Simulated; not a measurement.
# Sc on Pb(110): change of the work function

Aim: the work function of Pb(110) at several coverages of Sc (longbridge site), and the dipole that each adsorbate carries.

Calculated with an electronic-structure code; plane-wave DFT, PBE, built-in PAW.

## (1) Set-up

The cell holds 5 atoms: 5 Pb. Its edges and angles: a = 4.950 Å, b = 3.500 Å, c = 25.000 Å, α = 90.0°, β = 90.0°, γ = 90.0°. Vacuum lies along c.

## (2) The clean slab

The bare slab comes first, as the zero from which every change is counted. The two lowest layers are held at bulk places and the upper ones relax. The dipole correction removes the false field that a one-sided slab makes across the periodic vacuum, so each face gets a flat vacuum level of its own.

File input.yaml:

```yaml
crystal:
  lattice:
    - [4.95, 0.0, 0.0]
    - [0.0, 3.5001785669, 0.0]
    - [0.0, 0.0, 25.0003571337]
  atoms:
    - { symbol: Pb, position: [0.0, 0.0, 0.3599948573] }
    - { symbol: Pb, position: [0.5, 0.5, 0.4299974287] }
    - { symbol: Pb, position: [0.0, 0.0, 0.5] }
    - { symbol: Pb, position: [0.5, 0.5, 0.5700025713] }
    - { symbol: Pb, position: [0.0, 0.0, 0.6400051427] }
kpoints:
  mp_grid: { grid: [6, 9, 1] }
hamiltonian:
  xc: pbe
scf:
  occupations: { method: fermi_dirac, width: 0.1 }
  convergence: { dr2_threshold: 1.0e-08 }
efield:
  axis: 3
  dipole_correction: true
  ramp_position: 0.97
  ramp_width: 0.06
relax:
  f_tol: 0.02
  max_steps: 60
  constraints: [{ sites: [0, 1] }]
output:
  write_potential: true
  write_density: true
  volumetric_format: npy
```

Command:

```
> dft run input.yaml --threads 4 --pin off --max-ram 12288MiB --backend cpu --events-out ev --progress --plain --runs-dir out
```

Numbers of over 12 decimals in the logs are rounded to 6 here.

The log of the run:

```text
Engine: dft, aarch64-unknown-linux-gnu
Pseudopotentials: kind: paw
Pseudopotential: Pb, paw, valence charge 14, recommended cutoff 420 eV (normal), Pb.paw
Functional definition: PBE
  parameter kappa = 0.804
  parameter beta = 0.066725
  exchange = pbe_x(kappa = kappa, mu = beta*pi^2/3)
  correlation = pbe_c(beta = beta)
Crystal: 5 atoms, lattice volume = 433.153 Å³
Basis set: ecut = 420 eV, 8469 PW (Γ), exchange–correlation on 72×48×360 points (8 copies of the dense FFT grid, shifted against one another)
Bands: 42, of which v1, the nominal top of the filled ones, is band 35 counted from 1 (34 counted from 0)
Symmetry: 4 space group operations
k-points: 20 of 54
Non-local potential: Pb, projectors of the file, l = 0: 2, l = 1: 2, l = 2: 2, l = 3: 2
PAW form: soft (Blöchl's): semilocal exchange-correlation on the pseudo side does not see the compensation charge
PAW one-centre angular grid: Pb, 590 points (default); XC on 64 Gauss nodes
Initial density: superposition of atomic densities (neutral atoms: chi_scale 0, normalization atom), corrected by the library's trained network
Initial wavefunctions: pseudopotential atomic-orbital guess
Functional: x = pbe(κ = 0.804, μ = 0.219515), c = pbe(β = 0.066725)
SCF iter   1: F=—  HF=-59531.308527 eV  |F-HF|=—  |Δ(HF+E_count)|=         —  Δρ=9.04e-4  dr2=2.51e-2  ethr=1.77e-3  p=0.000 e·Å  D=8.96e-15 V/Å  ΔV_dip=-0.00 eV  dr2_dipole=5.36e-8  V_vac-E_F(+/−)=3.57/3.57 eV  ⟨swp⟩=8.7  Hψ=3744  notcnv=0
efield: sawtooth ramp at fractional position 0.9700 (set: `efield.ramp_position`, or a place that a band, a saddle search or an elastic batch's reference lends), width 0.0600; the density the first Hamiltonian is built on has a dipole p = 0.000 e·Å; the dipole correction subtracts the counter field D = 8.96e-15 V/Å, which shifts the + side's vacuum level by -0.00 eV against the − side's; the planar-averaged density in the ramp window peaks in size at 7.3e-6 e/Å³
preconditioner: auto → LDOS  [metal: Δε(μ)=0.038 eV  Ē_g=15.531 eV  σ=0.100 eV  W_gap=0.09  n_scr=56 (ndim 8)  ℏωp=14.9 eV  f_vac=0.580  D(μ)=3.91/eV (n_scr^D=12)  β→1.0]
SCF iter   2: F=—  HF=-59531.309536 eV  |F-HF|=—  |Δ(HF+E_count)|=   1.01e-3  Δρ=3.46e-4  dr2=5.80e-4  ethr=3.58e-5  p=-0.000 e·Å  D=-2.64e-6 V/Å  ΔV_dip=0.00 eV  dr2_dipole=4.47e-8  V_vac-E_F(+/−)=3.64/3.64 eV  ⟨swp⟩=3.3  Hψ=1795  notcnv=0  defer=1
SCF iter   3: F=—  HF=-59531.309758 eV  |F-HF|=—  |Δ(HF+E_count)|=   2.22e-4  Δρ=2.55e-4  dr2=4.81e-4  ethr=8.28e-7  p=-0.000 e·Å  D=-9.42e-7 V/Å  ΔV_dip=0.00 eV  dr2_dipole=8.87e-10  V_vac-E_F(+/−)=3.66/3.66 eV  ⟨swp⟩=2.2  Hψ=1591  notcnv=0  defer=1
SCF iter   4: F=—  HF=-59531.309639 eV  |F-HF|=—  |Δ(HF+E_count)|=   1.19e-4  Δρ=4.75e-5  dr2=1.80e-5  ethr=6.87e-7  p=-0.000 e·Å  D=-5.70e-7 V/Å  ΔV_dip=0.00 eV  dr2_dipole=1.05e-9  V_vac-E_F(+/−)=3.67/3.67 eV  ⟨swp⟩=2.0  Hψ=1535  notcnv=0  defer=1
SCF iter   5: F=—  HF=-59531.309632 eV  |F-HF|=—  |Δ(HF+E_count)|=   6.63e-6  Δρ=1.89e-5  dr2=2.06e-6  ethr=2.58e-8  p=0.000 e·Å  D=2.22e-7 V/Å  ΔV_dip=-0.00 eV  dr2_dipole=5.69e-13  V_vac-E_F(+/−)=3.67/3.67 eV  ⟨swp⟩=2.0  Hψ=1539  notcnv=0  defer=1
SCF iter   6: F=—  HF=-59531.309660 eV  |F-HF|=—  |Δ(HF+E_count)|=   2.79e-5  Δρ=4.54e-6  dr2=2.53e-7  ethr=2.95e-9  p=0.000 e·Å  D=1.64e-7 V/Å  ΔV_dip=-0.00 eV  dr2_dipole=3.57e-12  V_vac-E_F(+/−)=3.67/3.67 eV  ⟨swp⟩=2.0  Hψ=1545  notcnv=0  defer=1
SCF iter   7: F=—  HF=-59531.309660 eV  |F-HF|=—  |Δ(HF+E_count)|=   1.06e-7  Δρ=1.02e-6  dr2=1.09e-8  ethr=3.62e-10  p=0.000 e·Å  D=4.84e-8 V/Å  ΔV_dip=-0.00 eV  dr2_dipole=1.59e-13  V_vac-E_F(+/−)=3.67/3.67 eV  ⟨swp⟩=2.9  Hψ=1638  notcnv=0  defer=1
SCF iter   8: F=-59531.309660 eV  HF=-59531.309660 eV  |F-HF|=4.37e-11  |Δ(HF+E_count)|=   1.26e-8  Δρ=2.81e-7  dr2=5.90e-10  ethr=1.43e-11  p=0.000 e·Å  D=8.51e-9 V/Å  ΔV_dip=-0.00 eV  dr2_dipole=3.32e-15  V_vac-E_F(+/−)=3.67/3.67 eV  ⟨swp⟩=9.2  Hψ=5533  notcnv=0
SCF 1 converged in 8 iterations: F = -59531.309660 eV  dr2 = 5.90e-10
  greatest PAW one-centre occupation: 0.979 electrons in one spin orbital (limit 2), on the Pb atom at site 4 (counted from 0), in its partial waves of l = 2
relax step   1: F+E_penalty+E_count = -59531.30966026 eV  Δ(F+E_penalty+E_count) = +0.000e0 eV  max|allowed force component| = 3.240e-1 eV/Å  Δτ_max = 0.0000 Å  (8 SCF iters, accepted)
Initial density: handed on by an earlier stage of this run
Initial wavefunctions: those handed on with the density
iter 1 solved again at ethr=1.41e-5 eV; its pass at ethr=3.10e-3 eV (dr2=9.86e-3 eV) is discarded
SCF iter   1: F=—  HF=-59531.335035 eV  |F-HF|=—  |Δ(HF+E_count)|=         —  Δρ=5.66e-4  dr2=1.09e-2  ethr=1.41e-5  p=0.000 e·Å  D=8.07e-8 V/Å  ΔV_dip=-0.00 eV  dr2_dipole=3.39e-3  V_vac-E_F(+/−)=3.68/3.68 eV  ⟨swp⟩=2.0  Hψ=2994  notcnv=0  defer=2
efield: sawtooth ramp at fractional position 0.9700 (set: `efield.ramp_position`, or a place that a band, a saddle search or an elastic batch's reference lends), width 0.0600; the density the first Hamiltonian is built on has a dipole p = 0.000 e·Å; the dipole correction subtracts the counter field D = 8.07e-8 V/Å, which shifts the + side's vacuum level by -0.00 eV against the − side's; the planar-averaged density in the ramp window peaks in size at 4.5e-7 e/Å³
preconditioner: auto → LDOS  [metal: Δε(μ)=0.011 eV  Ē_g=15.551 eV  σ=0.100 eV  W_gap=0.03  n_scr=56 (ndim 8)  ℏωp=14.9 eV  f_vac=0.581  D(μ)=3.94/eV (n_scr^D=12)  β→1.0]
SCF iter   2: F=—  HF=-59531.334228 eV  |F-HF|=—  |Δ(HF+E_count)|=   8.07e-4  Δρ=1.55e-4  dr2=8.50e-4  ethr=1.41e-5  p=-0.002 e·Å  D=-8.05e-4 V/Å  ΔV_dip=0.02 eV  dr2_dipole=2.88e-4  V_vac-E_F(+/−)=3.69/3.67 eV  ⟨swp⟩=1.5  Hψ=848  notcnv=0  defer=2
SCF iter   3: F=—  HF=-59531.334272 eV  |F-HF|=—  |Δ(HF+E_count)|=   4.33e-5  Δρ=1.08e-4  dr2=7.84e-5  ethr=1.21e-6  p=-0.002 e·Å  D=-8.61e-4 V/Å  ΔV_dip=0.02 eV  dr2_dipole=7.25e-6  V_vac-E_F(+/−)=3.69/3.67 eV  ⟨swp⟩=3.0  Hψ=1617  notcnv=0  defer=2
SCF iter   4: F=—  HF=-59531.334250 eV  |F-HF|=—  |Δ(HF+E_count)|=   2.20e-5  Δρ=2.41e-5  dr2=8.84e-6  ethr=1.12e-7  p=-0.002 e·Å  D=-8.13e-4 V/Å  ΔV_dip=0.02 eV  dr2_dipole=1.20e-6  V_vac-E_F(+/−)=3.69/3.67 eV  ⟨swp⟩=2.0  Hψ=1539  notcnv=0  defer=2
SCF iter   5: F=—  HF=-59531.334281 eV  |F-HF|=—  |Δ(HF+E_count)|=   3.18e-5  Δρ=5.79e-6  dr2=4.61e-7  ethr=1.26e-8  p=-0.002 e·Å  D=-7.61e-4 V/Å  ΔV_dip=0.02 eV  dr2_dipole=3.38e-9  V_vac-E_F(+/−)=3.69/3.67 eV  ⟨swp⟩=2.9  Hψ=1583  notcnv=0  defer=2
SCF iter   6: F=—  HF=-59531.334281 eV  |F-HF|=—  |Δ(HF+E_count)|=   7.40e-8  Δρ=2.87e-6  dr2=6.06e-8  ethr=6.59e-10  p=-0.002 e·Å  D=-7.18e-4 V/Å  ΔV_dip=0.02 eV  dr2_dipole=4.79e-9  V_vac-E_F(+/−)=3.69/3.67 eV  ⟨swp⟩=2.8  Hψ=1572  notcnv=0  defer=2
SCF iter   7: F=-59531.334281 eV  HF=-59531.334281 eV  |F-HF|=3.74e-9  |Δ(HF+E_count)|=   2.82e-9  Δρ=5.51e-7  dr2=2.33e-9  ethr=1.43e-11  p=-0.002 e·Å  D=-7.02e-4 V/Å  ΔV_dip=0.02 eV  dr2_dipole=3.54e-10  V_vac-E_F(+/−)=3.69/3.67 eV  ⟨swp⟩=9.9  Hψ=6214  notcnv=0
SCF 2 converged in 7 iterations: F = -59531.334281 eV  dr2 = 2.33e-9
  greatest PAW one-centre occupation: 0.979 electrons in one spin orbital (limit 2), on the Pb atom at site 0 (counted from 0), in its partial waves of l = 2
relax step   2: F+E_penalty+E_count = -59531.33428150 eV  Δ(F+E_penalty+E_count) = -2.462e-2 eV  max|allowed force component| = 9.831e-2 eV/Å  Δτ_max = 0.1002 Å  (7 SCF iters, accepted)
SCF iter   1: F=—  HF=-59531.337286 eV  |F-HF|=—  |Δ(HF+E_count)|=         —  Δρ=2.97e-4  dr2=9.08e-4  ethr=3.44e-5  p=-0.002 e·Å  D=-7.02e-4 V/Å  ΔV_dip=0.02 eV  dr2_dipole=2.04e-4  V_vac-E_F(+/−)=3.69/3.68 eV  ⟨swp⟩=3.8  Hψ=2238  notcnv=0  defer=3
efield: sawtooth ramp at fractional position 0.9700 (set: `efield.ramp_position`, or a place that a band, a saddle search or an elastic batch's reference lends), width 0.0600; the density the first Hamiltonian is built on has a dipole p = -0.002 e·Å; the dipole correction subtracts the counter field D = -7.02e-4 V/Å, which shifts the + side's vacuum level by +0.02 eV against the − side's; the planar-averaged density in the ramp window peaks in size at 5.2e-7 e/Å³
preconditioner: auto → LDOS  [metal: Δε(μ)=0.014 eV  Ē_g=15.566 eV  σ=0.100 eV  W_gap=0.03  n_scr=56 (ndim 8)  ℏωp=14.9 eV  f_vac=0.582  D(μ)=3.95/eV (n_scr^D=12)  β→1.0]
SCF iter   2: F=—  HF=-59531.337177 eV  |F-HF|=—  |Δ(HF+E_count)|=   1.09e-4  Δρ=8.02e-5  dr2=5.76e-5  ethr=1.30e-6  p=-0.003 e·Å  D=-1.13e-3 V/Å  ΔV_dip=0.03 eV  dr2_dipole=3.45e-6  V_vac-E_F(+/−)=3.70/3.67 eV  ⟨swp⟩=2.0  Hψ=1201  notcnv=0  defer=3
SCF iter   3: F=—  HF=-59531.337190 eV  |F-HF|=—  |Δ(HF+E_count)|=   1.26e-5  Δρ=4.85e-5  dr2=1.71e-5  ethr=8.23e-8  p=-0.003 e·Å  D=-1.15e-3 V/Å  ΔV_dip=0.03 eV  dr2_dipole=2.49e-7  V_vac-E_F(+/−)=3.70/3.67 eV  ⟨swp⟩=2.0  Hψ=1555  notcnv=0  defer=3
SCF iter   4: F=—  HF=-59531.337192 eV  |F-HF|=—  |Δ(HF+E_count)|=   2.30e-6  Δρ=1.69e-5  dr2=1.97e-6  ethr=2.44e-8  p=-0.003 e·Å  D=-1.13e-3 V/Å  ΔV_dip=0.03 eV  dr2_dipole=6.23e-9  V_vac-E_F(+/−)=3.70/3.67 eV  ⟨swp⟩=2.0  Hψ=1550  notcnv=0  defer=3
SCF iter   5: F=—  HF=-59531.337224 eV  |F-HF|=—  |Δ(HF+E_count)|=   3.16e-5  Δρ=3.86e-6  dr2=1.31e-7  ethr=2.81e-9  p=-0.003 e·Å  D=-1.11e-3 V/Å  ΔV_dip=0.03 eV  dr2_dipole=2.23e-8  V_vac-E_F(+/−)=3.70/3.67 eV  ⟨swp⟩=2.0  Hψ=1498  notcnv=0  defer=3
SCF iter   6: F=—  HF=-59531.337224 eV  |F-HF|=—  |Δ(HF+E_count)|=   3.14e-8  Δρ=1.68e-6  dr2=2.43e-8  ethr=1.87e-10  p=-0.003 e·Å  D=-1.09e-3 V/Å  ΔV_dip=0.03 eV  dr2_dipole=2.19e-10  V_vac-E_F(+/−)=3.70/3.67 eV  ⟨swp⟩=2.0  Hψ=1549  notcnv=0  defer=3
SCF iter   7: F=-59531.337224 eV  HF=-59531.337224 eV  |F-HF|=1.80e-9  |Δ(HF+E_count)|=   5.62e-9  Δρ=3.54e-7  dr2=1.12e-9  ethr=1.43e-11  p=-0.003 e·Å  D=-1.09e-3 V/Å  ΔV_dip=0.03 eV  dr2_dipole=1.92e-10  V_vac-E_F(+/−)=3.70/3.67 eV  ⟨swp⟩=9.5  Hψ=5708  notcnv=0
SCF 3 converged in 7 iterations: F = -59531.337224 eV  dr2 = 1.12e-9
relax step   3: F+E_penalty+E_count = -59531.33722378 eV  Δ(F+E_penalty+E_count) = -2.942e-3 eV  max|allowed force component| = 1.296e-2 eV/Å  Δτ_max = 0.0374 Å  (7 SCF iters, accepted)
NSCF: frozen V_eff on 20 k-points
the band table was solved once a step of the walk had ended and its energy, with any forces and stress, was formed, with the checks that follow a solve (4236 applications of the Hamiltonian). They found nothing against the state; the energy, forces and stress were not computed again (output.eigenvalues in the input reference)
WARN: The output density's exchange-correlation potential varies sharply where the density is thin. Do not read a vacuum level from v_tot or v_xc, or from such a field of the output density. On a cell that repeats whose density bears no net charge and no dipole along the vacuum's axis use v_es (v_loc + v_h of the components); under efield.dipole_correction with no amplitude use v_es + v_field, which holds any externa [...]
SCF converged after 7 iterations
Free energy (F): -59531.337224 eV
Harris-Foulkes:  -59531.337224 eV  (|F-HF|=1.80e-9)
Internal energy: -59531.217608 eV  (E = F + TS)
E sigma→0 (E₀):  -59531.277416 eV
Entropy (-TS):   -0.119615 eV (-23.923 meV/atom)
Fermi energy:    1.449110 eV
Dipole field:    D = -0.001073 V/Å  (p = -0.002570 e·Å, saw-weighted, corrected)
Work function:   Φ+ = 3.6981 eV   Φ− = 3.6713 eV
Levels:          The Fermi level and band energies are counted from a zero that moves with the ramp; work functions are not
--- Per-component energies (eV) ---
  E_band       = -846.001258
  E_kinetic    = 1441.341269
  E_local      = -50659.056200  (includes V_loc(G=0)·N_el)
  E_nonlocal   = 1747.590114
  E_hartree    = 24478.520930
  E_xc         = -1101.375292
  E_vxc        = -658.990617  (∫ρ·V_xc dr)
  E_paw        = -52027.904077  (= ΣΔE_a)
  E_vpaw       = -1673.925556  (= ΣTr[D̂ρ^β])
  E_aug_tail   = 0.000243  (compensation charges beyond the density's cutoff)
  E_efield     = 0.000001  (sawtooth field / dipole correction)
  E_vefield    = 0.001088  (∫n·V_field dr)
  E_ewald      = 16589.665404
  E_smearing   = -0.119615  (= −TS)
  E_closure    = 0.000000  (closes the sum)
  Σ components = -59531.337224   (vs F -59531.337224, Δ=0.00e0)
--- Forces (eV/Å), atoms counted from 1 ---
  atom   1  Pb     0.00000000     0.00000000     0.22668086
  atom   2  Pb     0.00000000     0.00000000    -0.22507630
  atom   3  Pb     0.00000000     0.00000000    -0.01295983
  atom   4  Pb     0.00000000     0.00000000     0.00259873
  atom   5  Pb     0.00000000     0.00000000     0.00875680
  max |Σ_I F_I| component: 2.61e-7 eV/Å
--- Band table (eV; the first three rows and the last of 20) ---
  k-point 0: bands = [... 31 lower, -0.0954, 0.0669, 0.5492, 1.9367, 2.0225, 2.2347, 3.9987, 4.3182, ... 3 higher]
  k-point 1: bands = [... 31 lower, 0.0817, 0.1172, 0.6413, 1.9788, 2.1630, 2.3799, 2.7503, 3.7768, ... 3 higher]
  k-point 2: bands = [... 31 lower, 0.0167, 0.5267, 0.6002, 1.1348, 2.0372, 2.1432, 2.5579, 2.8464, ... 3 higher]
  k-point 19: bands = [... 31 lower, -2.0262, -1.0827, -0.9651, 0.2260, 0.8160, 0.8752, 2.4011, 2.8905, ... 3 higher]
--- Relaxed structure (3 steps of the walk, 3 accepted, 0 SCFs on fresh bases) ---
  F+E_penalty+E_count = -59531.33722378 eV   max|allowed force component| = 1.296e-2 eV/Å
  atoms:
    - { symbol: Pb, position: [0.0, 0.0, 0.359995] }
    - { symbol: Pb, position: [0.5, 0.5, 0.429997] }
    - { symbol: Pb, position: [0.0, 0.0, 0.500185] }
    - { symbol: Pb, position: [0.5, 0.5, 0.575207] }
    - { symbol: Pb, position: [0.0, 0.0, 0.637503] }
```

Elapsed: 26 s, on 4 threads of Arm Neoverse V1, shared host; peak memory 0.86 GiB.

The steps of the relaxation:

```tsv
step	energy less that of the first step (eV)	largest force component (eV/Å)
1	0.0000	0.3240
2	-0.0246	0.0983
3	-0.0276	0.0130
```

Forces are held to the 4 operations that the run works with; a distortion that breaks them can't arise in this run.

The atoms that moved most (Å):

```tsv
atom	dx	dy	dz	length
Pb4	0.000	0.000	0.130	0.130
Pb5	0.000	0.000	-0.063	0.063
```

Final coordinates:

```xyz
5
Lattice="4.9500 0.0000 0.0000 0.0000 3.5002 0.0000 0.0000 0.0000 25.0004" Properties=species:S:1:pos:R:3
Pb    0.0000    0.0000    9.0000
Pb    2.4750    1.7501   10.7501
Pb    0.0000    0.0000   12.5048
Pb    2.4750    1.7501   14.3804
Pb    0.0000    0.0000   15.9378
```

Numbers from this step:

* energy at zero smearing: -59531.2774 eV
* work function, upper face: 3.698 eV
* work function, lower face: 3.671 eV
* dipole along the normal: -0.002570 e·Å
* step between the vacuum levels: 0.02684 eV

Running mean over 1.75 Å of the planar mean; the ramp of the sawtooth is left out. Table of electron's electrostatic potential energy less the Fermi level by z:

```tsv
z (Å)	electron's electrostatic potential energy less the Fermi level (eV)
4	3.67
5	3.67
6	3.63
7	3.22
8	-0.316
9	-4.77
10	-5.44
11	-5.45
12	-5.47
13	-4.96
14	-5.13
15	-6.43
16	-5.09
17	0.0124
18	3.31
19	3.66
20	3.69
21	3.70
```

The relaxation took 3 steps and lowered the energy by 0.028 eV; the largest force on the free atoms ends at 0.013 eV/Å.

The work function of the upper face is 3.70 eV.

[end of part 1 of 5]

[Logs are printed without paths, hosts, clocks, repeated set-up lines and the standing remarks that a program may print on its own settings, such as how far it seeks lower states.]

[Hosts, paths, dates, database ids (printed as entryN), source tags and the programs' standing remarks are cut or masked in the printed files.]

[Maps of the electrostatic potential energy from the program leave out the sawtooth potential of an applied field or a dipole correction, so their vacuum need not be flat; planar profiles and work functions include it.]
